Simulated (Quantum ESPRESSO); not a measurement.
# LaSb (invented, zincblende type): deformation potentials from strained cells

Aim: how do the band edges of LaSb (invented, zincblende type) move and split under small strains? The cell was relaxed beforehand at this level; its volume lies 26.3 % under that of the starting entry.

Main program and level: Quantum ESPRESSO 7.5; DFT PBE, scalar-relativistic, plane waves, GBRV ultrasoft pseudopotentials.

Report form: the programs' logs are mostly left out.

## 1. Starting point

The structure is cubic, space group F-43m (No. 216). Conventional cell: a = 7.279 Å, b = 7.279 Å, c = 7.279 Å, α = 90.00°, β = 90.00°, γ = 90.00°. Nearest to La lie 4 Sb at 3.15 Å. Nearest to Sb lie 4 La at 3.15 Å. Farther neighbours are not listed.

## 2. Ground state

The self-consistent density of the unstrained cell, on which its band runs build.

Contents of scf.in:

```
 &control
    calculation='scf',
    prefix='x',
    outdir='./tmp',
    pseudo_dir='./pseudo',
    tprnfor=.true.,
    tstress=.true.,
 /
 &system
    ibrav=0,
    nat=2,
    ntyp=2,
    ecutwfc=40.0,
    ecutrho=240.0,
    occupations='fixed',
    nbnd=15,
 /
 &electrons
    conv_thr=1.0d-12,
    mixing_beta=0.7,
    electron_maxstep=100,
 /
ATOMIC_SPECIES
 La    138.9055  La.upf
 Sb    121.7600  Sb.upf
CELL_PARAMETERS angstrom
     0.000000000    3.639674833    3.639674833
     3.639674833    0.000000000    3.639674833
     3.639674833    3.639674833    0.000000000
ATOMIC_POSITIONS crystal
 La     0.000000000   0.000000000   0.000000000
 Sb     0.250000000   0.250000000   0.250000000
K_POINTS automatic
 6 6 6 0 0 0
```

Started as:

```
$ OMP_NUM_THREADS=1 mpirun -n 4 pw.x -nk 4 -in scf.in > scf.out
```

It took 12 s on 4 MPI ranks of Arm Neoverse V1, shared host; peak memory 0.19 GiB; 46 s of CPU time.

Numbers from this step:

| Quantity | Value |
| --- | --- |
| free energy | -3913.3836 eV |
| energy per atom | -1956.6918 eV |
| volume per atom | 48.22 Å³ |
| pressure | 0.031 GPa |
| gap on the ground-state mesh | 1.330 eV |

At this level the gap is 1.33 eV on the k-mesh of the self-consistent run, which can miss the band edges.

## 3. Curvature at the band edges

The curvature is taken from levels at small steps around each extremum, in 13 directions and at two step lengths.

Contents of bands.in:

```
 &control
  verbosity = 'high'
    calculation='bands',
    prefix='x',
    outdir='./tmp',
    pseudo_dir='./pseudo',
 /
 &system
  nbnd = 21
    ibrav=0,
    nat=2,
    ntyp=2,
    ecutwfc=40.0,
    ecutrho=240.0,
    occupations='fixed',
 /
 &electrons
  diago_full_acc = .true.
  diago_thr_init = 1.0d-9
    conv_thr=1.0d-12,
    mixing_beta=0.7,
    electron_maxstep=100,
 /
ATOMIC_SPECIES
 La    138.9055  La.upf
 Sb    121.7600  Sb.upf
CELL_PARAMETERS angstrom
     0.000000000    3.639674833    3.639674833
     3.639674833    0.000000000    3.639674833
     3.639674833    3.639674833    0.000000000
ATOMIC_POSITIONS crystal
 La     0.000000000   0.000000000   0.000000000
 Sb     0.250000000   0.250000000   0.250000000
K_POINTS crystal
 212
   0.250000000 -0.500000000 -0.250000000 1
   0.250000000 -0.476829110 -0.226829110 1
   0.273170890 -0.500000000 -0.226829110 1
   0.273170890 -0.476829110 -0.250000000 1
   0.266384293 -0.483615707 -0.217231414 1
   0.233615707 -0.483615707 -0.250000000 1
   0.266384293 -0.467231414 -0.233615707 1
   0.233615707 -0.500000000 -0.233615707 1
      [... 204 more points cut here ...]
```

Started as:

```
$ OMP_NUM_THREADS=1 mpirun -n 4 pw.x -nk 4 -in bands.in > bands.out
```

The job ended after 53 s (4 MPI ranks; peak memory 0.14 GiB; 3.5 min of CPU time).

Numbers from this step:

- gap: 1.308 eV
- least direct gap at the extrema: 1.308 eV

Principal masses from central differences at 0.008 and 0.03 1/Å; none where several bands meet, where no mass tensor could be fitted or where the gap at the point is too small for a parabola; 0.04 and 0.08 1/Å away from Γ, extrapolated to zero step, since the plane-wave count jumps with k; further search points (duplicates, points on the flank of a listed extremum, points without a mass tensor) are left out. Band extrema:

| band | point | k1 | k2 | k3 | valleys in the zone | degeneracy | E - E_VBM (eV) | direct gap there (eV) | m1 (m_e) | m2 (m_e) | m3 (m_e) | DOS mass of one valley (m_e) | conductivity mass (m_e) | non-parabolicity (1/eV) |
| --- | --- | --- | --- | --- | --- | --- | --- | --- | --- | --- | --- | --- | --- | --- |
| conduction | W | 0.25 | 0.5 | -0.25 | 6 | 1 | 1.308 | 1.308 | 0.765 | 0.765 | 4.37 | 1.37 | 1.06 | - |
| conduction | Γ-X 0.82 | 0 | 0.4093 | 0.4093 | 6 | 1 | 1.358 | 1.484 | 1.18 | 1.18 | 1.49 | 1.27 | 1.27 | - |
| valence | W | 0.25 | 0.5 | -0.25 | 6 | 1 | 0 | 1.308 | 0.653 | 0.653 | 14 | 1.82 | 0.957 | - |

The refined gap is 1.308 eV, 22 meV under the value on the ground-state mesh, which misses an extremum. Spin–orbit coupling is left out, and with these heavy atoms it can move the edges and change the masses.

## 4. Ground state of the strained cell: uniform, +1 %

Uniform scaling of the cell gives the volume potentials and the stiffness against it.

The cell differs from the one that the last finished run ended in (a 5.147 → 5.199 Å, b 5.147 → 5.199 Å, c 5.147 → 5.199 Å).

scf.in: that of step 2 with these lines changed.

```diff
@@ -18,3 +18,3 @@
  &electrons
-    conv_thr=1.0d-12,
+    conv_thr=1.0d-10,
     mixing_beta=0.7,
@@ -26,5 +26,5 @@
 CELL_PARAMETERS angstrom
-     0.000000000    3.639674833    3.639674833
-     3.639674833    0.000000000    3.639674833
-     3.639674833    3.639674833    0.000000000
+     0.000000000    3.676071581    3.676071581
+     3.676071581    0.000000000    3.676071581
+     3.676071581    3.676071581    0.000000000
 ATOMIC_POSITIONS crystal
```

Started as:

```
$ OMP_NUM_THREADS=1 mpirun -n 4 pw.x -nk 4 -in scf.in > scf.out
```

Run time: 11 s. Hardware: 4 MPI ranks; peak memory 0.26 GiB; 45 s of CPU time.

The run ends at a pressure of -0.89 GPa.

## 5. Strained cell: uniform, +1 %

The levels at the band extrema in this cell.

Contents of bands.in:

```
 &control
  verbosity = 'high'
    calculation='bands',
    prefix='x',
    outdir='./tmp',
    pseudo_dir='./pseudo',
 /
 &system
  nbnd = 19
    ibrav=0,
    nat=2,
    ntyp=2,
    ecutwfc=40.0,
    ecutrho=240.0,
    occupations='fixed',
 /
 &electrons
  diago_full_acc = .true.
  diago_thr_init = 1.0d-9
    conv_thr=1.0d-10,
    mixing_beta=0.7,
    electron_maxstep=100,
 /
ATOMIC_SPECIES
 La    138.9055  La.upf
 Sb    121.7600  Sb.upf
CELL_PARAMETERS angstrom
     0.000000000    3.676071581    3.676071581
     3.676071581    0.000000000    3.676071581
     3.676071581    3.676071581    0.000000000
ATOMIC_POSITIONS crystal
 La     0.000000000   0.000000000   0.000000000
 Sb     0.250000000   0.250000000   0.250000000
K_POINTS crystal
 15
  -0.250000000  0.500000000  0.250000000 1
   0.500000000 -0.250000000  0.250000000 1
  -0.250000000  0.250000000  0.500000000 1
  -0.133500678 -0.469944227  0.336443549 1
  -0.469944227 -0.133500678  0.336443549 1
  -0.133500678  0.336443549 -0.469944227 1
  -0.469944227  0.336443549 -0.133500678 1
   0.336443549 -0.133500678 -0.469944227 1
   0.336443549 -0.469944227 -0.133500678 1
   0.000000000  0.409285202  0.409285202 1
   0.409285202  0.000000000  0.409285202 1
   0.409285202  0.409285202  0.000000000 1
  -0.250000000  0.500000000  0.250000000 1
   0.500000000 -0.250000000  0.250000000 1
  -0.250000000  0.250000000  0.500000000 1
```

Started as:

```
$ OMP_NUM_THREADS=1 mpirun -n 4 pw.x -nk 4 -in bands.in > bands.out
```

Wall time 5.6 s (4 MPI ranks); peak memory 0.26 GiB; 22 s of CPU time.

From the highest filled level of the list; bands 1 to 13 are filled. Levels at the listed points:

| k1 | k2 | k3 | band 11 (eV) | band 12 (eV) | band 13 (eV) | band 14 (eV) | band 15 (eV) | band 16 (eV) |
| --- | --- | --- | --- | --- | --- | --- | --- | --- |
| -0.25 | 0.5 | 0.25 | -0.9531 | -0.9129 | 0 | 1.337 | 2.11 | 2.182 |
| 0.5 | -0.25 | 0.25 | -0.9531 | -0.9129 | 0 | 1.337 | 2.11 | 2.182 |
| -0.25 | 0.25 | 0.5 | -0.9531 | -0.9129 | 0 | 1.337 | 2.11 | 2.182 |
| -0.1335 | -0.4699 | 0.3364 | -1.294 | -0.5054 | -0.0209 | 1.356 | 2.116 | 2.183 |
| -0.4699 | -0.1335 | 0.3364 | -1.294 | -0.5054 | -0.0209 | 1.356 | 2.116 | 2.183 |
| -0.1335 | 0.3364 | -0.4699 | -1.294 | -0.5054 | -0.0209 | 1.356 | 2.116 | 2.183 |
| -0.4699 | 0.3364 | -0.1335 | -1.294 | -0.5054 | -0.0209 | 1.356 | 2.116 | 2.183 |
| 0.3364 | -0.1335 | -0.4699 | -1.294 | -0.5054 | -0.0209 | 1.356 | 2.116 | 2.183 |
| 0.3364 | -0.4699 | -0.1335 | -1.294 | -0.5054 | -0.0209 | 1.356 | 2.116 | 2.183 |
| 0 | 0.4093 | 0.4093 | -1.587 | -0.1166 | -0.1166 | 1.384 | 2.148 | 2.2 |
| 0.4093 | 0 | 0.4093 | -1.587 | -0.1166 | -0.1166 | 1.384 | 2.148 | 2.2 |
| 0.4093 | 0.4093 | 0 | -1.587 | -0.1166 | -0.1166 | 1.384 | 2.148 | 2.2 |
| -0.25 | 0.5 | 0.25 | -0.9531 | -0.9129 | 0 | 1.337 | 2.11 | 2.182 |
| 0.5 | -0.25 | 0.25 | -0.9531 | -0.9129 | 0 | 1.337 | 2.11 | 2.182 |
| -0.25 | 0.25 | 0.5 | -0.9531 | -0.9129 | 0 | 1.337 | 2.11 | 2.182 |

## 6. Ground state of the strained cell: uniform, -1 %

The opposite sign, so that central differences cancel the even orders.

The cell differs from the one that the last finished run ended in (a 5.199 → 5.096 Å, b 5.199 → 5.096 Å, c 5.199 → 5.096 Å).

scf.in: that of step 4 with these lines changed.

```diff
@@ -26,5 +26,5 @@
 CELL_PARAMETERS angstrom
-     0.000000000    3.676071581    3.676071581
-     3.676071581    0.000000000    3.676071581
-     3.676071581    3.676071581    0.000000000
+     0.000000000    3.603278085    3.603278085
+     3.603278085    0.000000000    3.603278085
+     3.603278085    3.603278085    0.000000000
 ATOMIC_POSITIONS crystal
```

Started as:

```
$ OMP_NUM_THREADS=1 mpirun -n 4 pw.x -nk 4 -in scf.in > scf.out
```

Run time: 11 s. Hardware: 4 MPI ranks; peak memory 0.26 GiB.

The run ends at a pressure of 1.08 GPa.

## 7. Strained cell: uniform, -1 %

bands.in: that of step 5 with these lines changed.

```diff
@@ -27,5 +27,5 @@
 CELL_PARAMETERS angstrom
-     0.000000000    3.676071581    3.676071581
-     3.676071581    0.000000000    3.676071581
-     3.676071581    3.676071581    0.000000000
+     0.000000000    3.603278085    3.603278085
+     3.603278085    0.000000000    3.603278085
+     3.603278085    3.603278085    0.000000000
 ATOMIC_POSITIONS crystal
```

Started as:

```
$ OMP_NUM_THREADS=1 mpirun -n 4 pw.x -nk 4 -in bands.in > bands.out
```

The job ended after 5.6 s (4 MPI ranks; peak memory 0.26 GiB; 22 s of CPU time).

From the highest filled level of the list; bands 1 to 13 are filled. Levels at the listed points:

| k1 | k2 | k3 | band 11 (eV) | band 12 (eV) | band 13 (eV) | band 14 (eV) | band 15 (eV) | band 16 (eV) |
| --- | --- | --- | --- | --- | --- | --- | --- | --- |
| -0.25 | 0.5 | 0.25 | -1.068 | -0.9797 | 0 | 1.276 | 2.2 | 2.321 |
| 0.5 | -0.25 | 0.25 | -1.068 | -0.9797 | 0 | 1.276 | 2.2 | 2.321 |
| -0.25 | 0.25 | 0.5 | -1.068 | -0.9797 | 0 | 1.276 | 2.2 | 2.321 |
| -0.1335 | -0.4699 | 0.3364 | -1.418 | -0.5551 | -0.0242 | 1.297 | 2.215 | 2.321 |
| -0.4699 | -0.1335 | 0.3364 | -1.418 | -0.5551 | -0.0242 | 1.297 | 2.215 | 2.321 |
| -0.1335 | 0.3364 | -0.4699 | -1.418 | -0.5551 | -0.0242 | 1.297 | 2.215 | 2.321 |
| -0.4699 | 0.3364 | -0.1335 | -1.418 | -0.5551 | -0.0242 | 1.297 | 2.215 | 2.321 |
| 0.3364 | -0.1335 | -0.4699 | -1.418 | -0.5551 | -0.0242 | 1.297 | 2.215 | 2.321 |
| 0.3364 | -0.4699 | -0.1335 | -1.418 | -0.5551 | -0.0242 | 1.297 | 2.215 | 2.321 |
| 0 | 0.4093 | 0.4093 | -1.736 | -0.1353 | -0.1353 | 1.329 | 2.275 | 2.346 |
| 0.4093 | 0 | 0.4093 | -1.736 | -0.1353 | -0.1353 | 1.329 | 2.275 | 2.346 |
| 0.4093 | 0.4093 | 0 | -1.736 | -0.1353 | -0.1353 | 1.329 | 2.275 | 2.346 |
| -0.25 | 0.5 | 0.25 | -1.068 | -0.9797 | 0 | 1.276 | 2.2 | 2.321 |
| 0.5 | -0.25 | 0.25 | -1.068 | -0.9797 | 0 | 1.276 | 2.2 | 2.321 |
| -0.25 | 0.25 | 0.5 | -1.068 | -0.9797 | 0 | 1.276 | 2.2 | 2.321 |

## 8. Ground state of the strained cell: along z, +1 %

A stretch along z lowers the symmetry: it can split degenerate edges and shift valleys on the z axis against those on x and y.

The cell differs from the one that the last finished run ended in (a 5.096 → 5.173 Å, b 5.096 → 5.173 Å, c 5.096 → 5.147 Å, γ 60.0 → 59.7°).

scf.in: that of step 6 with these lines changed.

```diff
@@ -26,5 +26,5 @@
 CELL_PARAMETERS angstrom
-     0.000000000    3.603278085    3.603278085
-     3.603278085    0.000000000    3.603278085
-     3.603278085    3.603278085    0.000000000
+     0.000000000    3.639674833    3.676071581
+     3.639674833    0.000000000    3.676071581
+     3.639674833    3.639674833    0.000000000
 ATOMIC_POSITIONS crystal
```

Started as:

```
$ OMP_NUM_THREADS=1 mpirun -n 4 pw.x -nk 4 -in scf.in > scf.out
```

It took 15 s on 4 MPI ranks; peak memory 0.26 GiB; 62 s of CPU time.

The run ends at a pressure of -0.29 GPa.

## 9. Strained cell: along z, +1 %

bands.in: that of step 7 with these lines changed.

```diff
@@ -27,5 +27,5 @@
 CELL_PARAMETERS angstrom
-     0.000000000    3.603278085    3.603278085
-     3.603278085    0.000000000    3.603278085
-     3.603278085    3.603278085    0.000000000
+     0.000000000    3.639674833    3.676071581
+     3.639674833    0.000000000    3.676071581
+     3.639674833    3.639674833    0.000000000
 ATOMIC_POSITIONS crystal
```

Started as:

```
$ OMP_NUM_THREADS=1 mpirun -n 4 pw.x -nk 4 -in bands.in > bands.out
```

The job ended after 5.8 s (4 MPI ranks; peak memory 0.26 GiB; 23 s of CPU time).

From the highest filled level of the list; bands 1 to 13 are filled. Levels at the listed points:

| k1 | k2 | k3 | band 11 (eV) | band 12 (eV) | band 13 (eV) | band 14 (eV) | band 15 (eV) | band 16 (eV) |
| --- | --- | --- | --- | --- | --- | --- | --- | --- |
| -0.25 | 0.5 | 0.25 | -1 | -0.9371 | 0 | 1.308 | 2.13 | 2.222 |
| 0.5 | -0.25 | 0.25 | -1 | -0.9371 | 0 | 1.308 | 2.13 | 2.222 |
| -0.25 | 0.25 | 0.5 | -0.9919 | -0.9478 | -0.0219 | 1.319 | 2.145 | 2.222 |
| -0.1335 | -0.4699 | 0.3364 | -1.335 | -0.5358 | -0.0251 | 1.334 | 2.142 | 2.221 |
| -0.4699 | -0.1335 | 0.3364 | -1.335 | -0.5358 | -0.0251 | 1.334 | 2.142 | 2.221 |
| -0.1335 | 0.3364 | -0.4699 | -1.339 | -0.5301 | -0.0433 | 1.339 | 2.151 | 2.222 |
| -0.4699 | 0.3364 | -0.1335 | -1.348 | -0.5192 | -0.0192 | 1.322 | 2.138 | 2.224 |
| 0.3364 | -0.1335 | -0.4699 | -1.339 | -0.5301 | -0.0433 | 1.339 | 2.151 | 2.222 |
| 0.3364 | -0.4699 | -0.1335 | -1.348 | -0.5192 | -0.0192 | 1.322 | 2.138 | 2.224 |
| 0 | 0.4093 | 0.4093 | -1.638 | -0.1479 | -0.1231 | 1.368 | 2.186 | 2.241 |
| 0.4093 | 0 | 0.4093 | -1.638 | -0.1479 | -0.1231 | 1.368 | 2.186 | 2.241 |
| 0.4093 | 0.4093 | 0 | -1.649 | -0.1178 | -0.1178 | 1.345 | 2.18 | 2.245 |
| -0.25 | 0.5 | 0.25 | -1 | -0.9371 | 0 | 1.308 | 2.13 | 2.222 |
| 0.5 | -0.25 | 0.25 | -1 | -0.9371 | 0 | 1.308 | 2.13 | 2.222 |
| -0.25 | 0.25 | 0.5 | -0.9919 | -0.9478 | -0.0219 | 1.319 | 2.145 | 2.222 |

## 10. Ground state of the strained cell: along z, -1 %

The cell differs from the one that the last finished run ended in (a 5.173 → 5.122 Å, b 5.173 → 5.122 Å, α 60.2 → 59.8°, β 60.2 → 59.8°, γ 59.7 → 60.3°).

scf.in: that of step 8 with these lines changed.

```diff
@@ -26,4 +26,4 @@
 CELL_PARAMETERS angstrom
-     0.000000000    3.639674833    3.676071581
-     3.639674833    0.000000000    3.676071581
+     0.000000000    3.639674833    3.603278085
+     3.639674833    0.000000000    3.603278085
      3.639674833    3.639674833    0.000000000
```

Started as:

```
$ OMP_NUM_THREADS=1 mpirun -n 4 pw.x -nk 4 -in scf.in > scf.out
```

The job ended after 15 s (4 MPI ranks; peak memory 0.26 GiB).

The run ends at a pressure of 0.37 GPa.

## 11. Strained cell: along z, -1 %

bands.in: that of step 9 with these lines changed.

```diff
@@ -27,4 +27,4 @@
 CELL_PARAMETERS angstrom
-     0.000000000    3.639674833    3.676071581
-     3.639674833    0.000000000    3.676071581
+     0.000000000    3.639674833    3.603278085
+     3.639674833    0.000000000    3.603278085
      3.639674833    3.639674833    0.000000000
```

Started as:

```
$ OMP_NUM_THREADS=1 mpirun -n 4 pw.x -nk 4 -in bands.in > bands.out
```

Elapsed: 5.5 s, on 4 MPI ranks; peak memory 0.26 GiB.

From the highest filled level of the list; bands 1 to 13 are filled. Levels at the listed points:

| k1 | k2 | k3 | band 11 (eV) | band 12 (eV) | band 13 (eV) | band 14 (eV) | band 15 (eV) | band 16 (eV) |
| --- | --- | --- | --- | --- | --- | --- | --- | --- |
| -0.25 | 0.5 | 0.25 | -1.04 | -0.9734 | -0.0215 | 1.288 | 2.163 | 2.261 |
| 0.5 | -0.25 | 0.25 | -1.04 | -0.9734 | -0.0215 | 1.288 | 2.163 | 2.261 |
| -0.25 | 0.25 | 0.5 | -1.047 | -0.9631 | 0 | 1.277 | 2.146 | 2.262 |
| -0.1335 | -0.4699 | 0.3364 | -1.395 | -0.545 | -0.0415 | 1.302 | 2.172 | 2.263 |
| -0.4699 | -0.1335 | 0.3364 | -1.395 | -0.545 | -0.0415 | 1.302 | 2.172 | 2.263 |
| -0.1335 | 0.3364 | -0.4699 | -1.391 | -0.5498 | -0.0235 | 1.298 | 2.161 | 2.262 |
| -0.4699 | 0.3364 | -0.1335 | -1.382 | -0.561 | -0.047 | 1.315 | 2.176 | 2.26 |
| 0.3364 | -0.1335 | -0.4699 | -1.391 | -0.5498 | -0.0235 | 1.298 | 2.161 | 2.262 |
| 0.3364 | -0.4699 | -0.1335 | -1.382 | -0.561 | -0.047 | 1.315 | 2.176 | 2.26 |
| 0 | 0.4093 | 0.4093 | -1.702 | -0.1497 | -0.1242 | 1.327 | 2.217 | 2.285 |
| 0.4093 | 0 | 0.4093 | -1.702 | -0.1497 | -0.1242 | 1.327 | 2.217 | 2.285 |
| 0.4093 | 0.4093 | 0 | -1.692 | -0.1544 | -0.1544 | 1.351 | 2.224 | 2.282 |
| -0.25 | 0.5 | 0.25 | -1.04 | -0.9734 | -0.0215 | 1.288 | 2.163 | 2.261 |
| 0.5 | -0.25 | 0.25 | -1.04 | -0.9734 | -0.0215 | 1.288 | 2.163 | 2.261 |
| -0.25 | 0.25 | 0.5 | -1.047 | -0.9631 | 0 | 1.277 | 2.146 | 2.262 |

## 12. Ground state of the strained cell: shear along [111], +1 %

A shear along [111] gives the trigonal potential and C44. The ions follow it, since the sublattices can shift against each other.

The cell differs from the one that the last finished run ended in (a 5.122 → 5.199 Å, b 5.122 → 5.199 Å, c 5.147 → 5.199 Å, α 59.8 → 58.7°, β 59.8 → 58.7°, γ 60.3 → 58.7°).

Contents of relax.in:

```
 &control
    calculation='relax',
    prefix='x',
    outdir='./tmp',
    pseudo_dir='./pseudo',
    tprnfor=.true.,
    tstress=.true.,
    forc_conv_thr=1.5d-04,
    etot_conv_thr=1.0d-06,
    nstep=40,
 /
 &system
    ibrav=0,
    nat=2,
    ntyp=2,
    ecutwfc=40.0,
    ecutrho=240.0,
    occupations='fixed',
    nbnd=15,
 /
 &electrons
    conv_thr=1.0d-10,
    mixing_beta=0.7,
    electron_maxstep=100,
 /
 &ions
 /
ATOMIC_SPECIES
 La    138.9055  La.upf
 Sb    121.7600  Sb.upf
CELL_PARAMETERS angstrom
     0.072793497    3.676071581    3.676071581
     3.676071581    0.072793497    3.676071581
     3.676071581    3.676071581    0.072793497
ATOMIC_POSITIONS crystal
 La     0.000000000   0.000000000   0.000000000
 Sb     0.250000000   0.250000000   0.250000000
K_POINTS automatic
 6 6 6 0 0 0
```

Started as:

```
$ OMP_NUM_THREADS=1 mpirun -n 4 pw.x -nk 4 -in relax.in > relax.out
```

It took 71 s on 4 MPI ranks; peak memory 0.26 GiB.

The relaxation ends 3.2 meV an atom lower, with a largest force of 2.9e-4 eV/Å.

## 13. Strained cell: shear along [111], +1 %

bands.in: that of step 11 with these lines changed.

```diff
@@ -23,3 +23,3 @@
  /
-ATOMIC_SPECIES
+ ATOMIC_SPECIES
  La    138.9055  La.upf
@@ -27,8 +27,8 @@
 CELL_PARAMETERS angstrom
-     0.000000000    3.639674833    3.603278085
-     3.639674833    0.000000000    3.603278085
-     3.639674833    3.639674833    0.000000000
+     0.072793497    3.676071581    3.676071581
+     3.676071581    0.072793497    3.676071581
+     3.676071581    3.676071581    0.072793497
 ATOMIC_POSITIONS crystal
- La     0.000000000   0.000000000   0.000000000
- Sb     0.250000000   0.250000000   0.250000000
+ La     0.002167864   0.002167864   0.002167864
+ Sb     0.247832136   0.247832136   0.247832136
 K_POINTS crystal
```

Started as:

```
$ OMP_NUM_THREADS=1 mpirun -n 4 pw.x -nk 4 -in bands.in > bands.out
```

Wall time 5.8 s (4 MPI ranks); peak memory 0.26 GiB.

From the highest filled level of the list; bands 1 to 13 are filled. Levels at the listed points:

```csv
k1,k2,k3,band 11 (eV),band 12 (eV),band 13 (eV),band 14 (eV),band 15 (eV),band 16 (eV)
-0.25,0.5,0.25,-1.012,-0.9466,0,1.306,2.153,2.25
0.5,-0.25,0.25,-1.012,-0.9466,0,1.306,2.153,2.25
-0.25,0.25,0.5,-1.012,-0.9466,0,1.306,2.153,2.25
-0.1335,-0.4699,0.3364,-1.355,-0.5332,-0.0261,1.328,2.166,2.249
-0.4699,-0.1335,0.3364,-1.355,-0.5332,-0.0261,1.328,2.166,2.249
-0.1335,0.3364,-0.4699,-1.355,-0.5332,-0.0261,1.328,2.166,2.249
-0.4699,0.3364,-0.1335,-1.355,-0.5332,-0.0261,1.328,2.166,2.249
0.3364,-0.1335,-0.4699,-1.355,-0.5332,-0.0261,1.328,2.166,2.249
0.3364,-0.4699,-0.1335,-1.355,-0.5332,-0.0261,1.328,2.166,2.249
0,0.4093,0.4093,-1.66,-0.1591,-0.098,1.358,2.21,2.271
0.4093,0,0.4093,-1.66,-0.1591,-0.098,1.358,2.21,2.271
0.4093,0.4093,0,-1.66,-0.1591,-0.098,1.358,2.21,2.271
-0.25,0.5,0.25,-1.012,-0.9466,0,1.306,2.153,2.25
0.5,-0.25,0.25,-1.012,-0.9466,0,1.306,2.153,2.25
-0.25,0.25,0.5,-1.012,-0.9466,0,1.306,2.153,2.25
```

## 14. Ground state of the strained cell: shear along [111], -1 %

The same strain reversed: the difference of the two runs gives the linear term.

The cell differs from the one that the last finished run ended in (a 5.199 → 5.096 Å, b 5.199 → 5.096 Å, c 5.199 → 5.096 Å, α 58.7 → 61.3°, β 58.7 → 61.3°, γ 58.7 → 61.3°).

relax.in: that of step 12 with these lines changed.

```diff
@@ -31,5 +31,5 @@
 CELL_PARAMETERS angstrom
-     0.072793497    3.676071581    3.676071581
-     3.676071581    0.072793497    3.676071581
-     3.676071581    3.676071581    0.072793497
+    -0.072793497    3.603278085    3.603278085
+     3.603278085   -0.072793497    3.603278085
+     3.603278085    3.603278085   -0.072793497
 ATOMIC_POSITIONS crystal
```

Started as:

```
$ OMP_NUM_THREADS=1 mpirun -n 4 pw.x -nk 4 -in relax.in > relax.out
```

Wall time 70 s (4 MPI ranks); peak memory 0.26 GiB.

The relaxation ends 3.8 meV an atom lower, with a largest force of 1.2e-4 eV/Å.

[end of part 1 of 2]

[Launcher and loader lines and one remark on files are left out of these logs.]

[Logs are printed without paths, hosts, clocks, repeated set-up lines and the standing remarks that a program may print on its own settings, such as how far it seeks lower states.]

[Hosts, paths, dates, database ids (printed as entryN), source tags and the programs' standing remarks are cut or masked in the printed files.]
